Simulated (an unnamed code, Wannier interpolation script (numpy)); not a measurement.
# Spin Hall response of honeycomb Si sheet capped with Cl on both sides

How well does honeycomb Si sheet capped with Cl on both sides turn a charge current into a spin current?

Method: PBE, plane waves, spinors with spin–orbit coupling; Wannier interpolation on the unnamed code's states.

Report form: the programs' logs are mostly left out.

### Step 1. The structure

The cell holds 4 atoms: 2 Si and 2 Cl. Cell: a = 3.971 Å, b = 3.971 Å, c = 17.760 Å, α = 90.0°, β = 90.0°, γ = 120.0°. own sheet built from covalent radii, 13 A of vacuum; start for a relaxation. Vacuum lies along c.

 

### Step 2. Coarse relaxation

The built sheet is only a guess, so atoms and in-plane cell are relaxed first, cheaply: no spin–orbit coupling and a coarse mesh. The height of the cell is held.

input.yaml

```yaml
crystal:
  lattice:
    - [3.97114, 0.0, 0.0]
    - [-1.98557, 3.439108, 0.0]
    - [0.0, 0.0, 17.76]
  atoms:
    - { symbol: Si, position: [0.33333333, 0.66666667, 0.51407658] }
    - { symbol: Si, position: [0.66666667, 0.33333333, 0.48592342] }
    - { symbol: Cl, position: [0.33333333, 0.66666667, 0.63400901] }
    - { symbol: Cl, position: [0.66666667, 0.33333333, 0.36599099] }
kpoints:
  mp_grid: { grid: [5, 5, 1] }
scf:
  occupations: { method: fermi_dirac, width: 0.05 }
  max_iter: 100
hamiltonian:
  xc: pbe
relax:
  adjacent_minimum: "off"
  f_tol: 0.05
  max_steps: 40
  cell: { fix: [c, alpha, beta] }
```

Launch:

```sh
> dft run input.yaml --threads 4 --pin off --max-ram 10240MiB --backend cpu --events-out ev --progress --plain --runs-dir out
```

It took 4.9 s on 4 threads of Arm Neoverse V2, shared host; peak memory 0.5 GiB; 6.7 s of CPU time.

Step by step:

```csv
step,energy less that of the first step (eV),largest force component (eV/Å),pressure (GPa),volume (Å³)
1,0.0000,1.6642,0.20,242.55
2,-0.0826,0.7222,-0.88,235.73
3,-0.1570,0.5066,0.48,239.70
4,-0.1706,0.0476,-0.03,239.57
5*,-0.1706,0.0474,-0.03,239.57
```

Relaxation steps marked * repeat the geometry before them on a plane-wave basis chosen anew for their cell, so energy and pressure can jump there.

The run keeps the 12 symmetry operations that it works with, so distortions that break them were not tested.

```csv
cell as run,before,after,change
a (Å),3.971,3.947,-0.6 %
b (Å),3.971,3.947,-0.6 %
```

The atoms that moved most (Å, along periodic axes as changes of fractional coordinates times the final cell, across vacuum about the mean position):

```csv
atom,dx,dy,dz,length
Si2,0.000,0.000,-0.110,0.110
Si1,0.000,0.000,0.110,0.110
Cl3,0.000,0.000,0.063,0.063
Cl4,0.000,0.000,-0.063,0.063
```

The relaxed structure:

```xyz
4
Lattice="3.9466 0.0000 0.0000 -1.9733 3.4179 0.0000 0.0000 0.0000 17.7600" Properties=species:S:1:pos:R:3
Si    0.0000    2.2786    9.2396
Si    1.9733    1.1393    8.5204
Cl    0.0000    2.2786   11.3234
Cl    1.9733    1.1393    6.4366
```

### Step 3. Relaxation

A finer mesh and a tighter force limit carry the relaxation on; a new start also renews the basis for the changed cell.

input.yaml

```yaml
crystal:
  lattice:
    - [3.9466263374, 0.0, 0.0]
    - [-1.9733131687, 3.4178786674, 0.0]
    - [0.0, 0.0, 17.76]
  atoms:
    - { symbol: Si, position: [0.3333333333, 0.6666666667, 0.5202479668] }
    - { symbol: Si, position: [0.6666666667, 0.3333333333, 0.4797520332] }
    - { symbol: Cl, position: [0.3333333333, 0.6666666667, 0.6375764428] }
    - { symbol: Cl, position: [0.6666666667, 0.3333333333, 0.3624235572] }
kpoints:
  mp_grid: { grid: [7, 7, 1] }
scf:
  occupations: { method: fermi_dirac, width: 0.05 }
  max_iter: 100
hamiltonian:
  xc: pbe
relax:
  adjacent_minimum: "off"
  f_tol: 0.01
  max_steps: 60
  cell: { fix: [c, alpha, beta] }
```

The job ended after 1.7 s (4 threads; peak memory 0.52 GiB; 5.6 s of CPU time).

Little changed from the start: no atom moved by 0.005 Å and no cell edge by 0.1 %.

The relaxations use PAW potentials, the runs below norm-conserving ones.

### Step 4. SCF on spinors

Without spin–orbit coupling the spin Hall conductivity of a non-magnetic crystal vanishes, so the run uses two-component states. It also sets the energy scale for the windows of the Wannier step. A path through the zone is solved too, as a test for the model.

input.yaml

```yaml
crystal:
  lattice:
    - [3.9461575126, 0.0, 0.0]
    - [-1.9730787563, 3.4174726532, 0.0]
    - [0.0, 0.0, 17.76]
  atoms:
    - { symbol: Si, position: [0.3333333333, 0.6666666667, 0.5203403792] }
    - { symbol: Si, position: [0.6666666667, 0.3333333333, 0.4796596208] }
    - { symbol: Cl, position: [0.3333333333, 0.6666666667, 0.6374841067] }
    - { symbol: Cl, position: [0.6666666667, 0.3333333333, 0.3625158933] }
kpoints:
  mp_grid: { grid: [6, 6, 1] }
  band_path:
    path:
      - [0.0, 0.0, 0.0]
      - [0.5, 0.0, 0.0]
      - [0.3333333333, 0.3333333333, 0.0]
      - [0.0, 0.0, 0.0]
    npoints: 15
scf:
  occupations: { method: fermi_dirac, width: 0.05 }
  n_extra_bands: 12
  max_iter: 120
hamiltonian:
  xc: pbe
  pseudopotentials: { kind: nc_fr }
magnetization:
  noncollinear: true
  spin_orbit: true
basis:
  ecutwfc: 630.0
output:
  write_bands: true
  eigenvalues: true
checkpoint:
  write: ck
```

Elapsed: 25 s, on 4 threads; peak memory 1.4 GiB; 98 s of CPU time.

Numbers from this step:

* Fermi energy: -1.433 eV
* gap, the smaller of mesh and path: 1.242 eV

The run, held to time reversal, converged; its Fermi energy lies at -1.43 eV on this program's zero.

The cutoff lies under the one recommended for these potentials, to save time; total energies need not be converged at it.

### Step 5. Topological invariants

The run restarts from the converged density, follows the filled states over planes of the zone, and reads parities where the symmetry of the state allows it.

input.yaml, the sections that differ from step 4:

```yaml
kpoints:
  mp_grid: { grid: [6, 6, 1] }
checkpoint:
  read: ck
output:
  topological_invariants: true
# crystal, scf, hamiltonian, magnetization, basis: as in step 4
```

Wall time 15 s (4 threads); peak memory 1.3 GiB; 59 s of CPU time.

Planes of the zone:

```csv
normal,place,result
b3,centre,ν = 0
```

Odd-parity filled bands at the time-reversal-invariant points:

```csv
k,odd bands
"(0.0, 0.0, 0.0)",8
"(0.0, 0.5, 0.0)",12
"(0.5, 0.0, 0.0)",12
"(0.5, 0.5, 0.0)",12
```

The Z₂ index is 0: no edge states are protected by time reversal.

### Step 6. Wannier functions

The dense sums are done on a tight-binding model made from this coarse mesh. The frozen window covers the Fermi energy, where the model has to be best; the outer window reaches high to give the trial orbitals states to project on.

Trial orbitals: Si 3s, Si 3p, Cl 3s and Cl 3p (32 spinor functions). The windows are counted from the Fermi energy of the run before: outer to 11.7 eV above it, frozen to 3.6 eV.

input.yaml, as its differences from that of step 5:

```diff
@@ -26,3 +26,12 @@
   read: ck
+  post_process_only: true
 output:
-  topological_invariants: true
+  wannier:
+    kmesh: [4, 4, 1]
+    projections:
+      - { species: Si, l: s, shell: 3 }
+      - { species: Si, l: p, shell: 3 }
+      - { species: Cl, l: s, shell: 3 }
+      - { species: Cl, l: p, shell: 3 }
+    seedname: w
+    disentanglement: { window: [-18.72, 10.28], frozen_window: [-18.72, 2.18] }
```

It took 30 s on 4 threads; peak memory 1.3 GiB; 2 min of CPU time.

The run wrote the overlaps, projections and energies for the next step.

### Step 7. Berry-phase sums

Now the model is summed over the zone. Several meshes show the convergence; the finer ones use the symmetry of the state to skip equivalent points.

A script picks the subspace from the projections, lowers the spread by a short descent, and takes spin and orbital operators from the orthonormalised projections. Pairs of states closer than 0.02 eV are damped in the spin and orbital sums (the key broadening serves the optics alone). Meshes are rounded to multiples of the Wannier mesh, and the results are averaged over the point group, which imposes its zeros and equalities. The tops of the windows are set anew from the energies on the Wannier mesh. The cell holds 17.8 Å along the normal, vacuum included. Logs give S/cm of that cell; tables and results give the sheet's conductance, and components with a current or field along the normal have no meaning.

berry.in

```
seed = w
model = projections
fermi_energy = -1.44089
temperature = 300
threads = 4
meshes = 48 48 1  104 104 1  152 152 1
reduce_mesh = true
outer_window = -18.72 9.74
frozen_window = -18.72 2.18
subspace_iterations = 15
spread_steps = 150
start = atomic
broadening = 0.05
bands_file = bands.tsv
path = 0 0 0  0.5 -0 -0  0.33333333 0.33333333 -0  0 0 0
check_window = 2.12
```

Launch:

```sh
> python berry.py berry.in
```

Run time: 5.8 s. Hardware: 4 threads; peak memory 0.11 GiB.

The model misses the run's bands near the Fermi energy by more than 50 meV r.m.s. or 400 meV, so its sums are not taken as properties.

This step gave:

| Quantity | Value |
| --- | --- |
| least singular value of the projections | 0.3550 |
| miss along the path near the Fermi energy, r.m.s. | 0.06746 eV |
| miss along the path near the Fermi energy, largest | 0.3579 eV |

### Step 8. Results

```yaml
hall_conductivities: none obtained
```

What this shows: No Hall value is taken from this chain: the model missed its limits, as told above.

[Logs and program files are shortened in this print: banners, set-up blocks, solver, clock and traceback lines can be left out without a mark of their own.]

[Logs are printed without paths, hosts, clocks, repeated set-up lines and the standing remarks that a program may print on its own settings, such as how far it seeks lower states.]

[Hosts, paths, dates, database ids (printed as entryN), source tags and the programs' standing remarks are cut or masked in the printed files.]

[Where a cell is said to come from a database of computed structures, the database is the Materials Project.]

[Lattice constants of own cells that a recipe calls measured were typed without a cited source.]
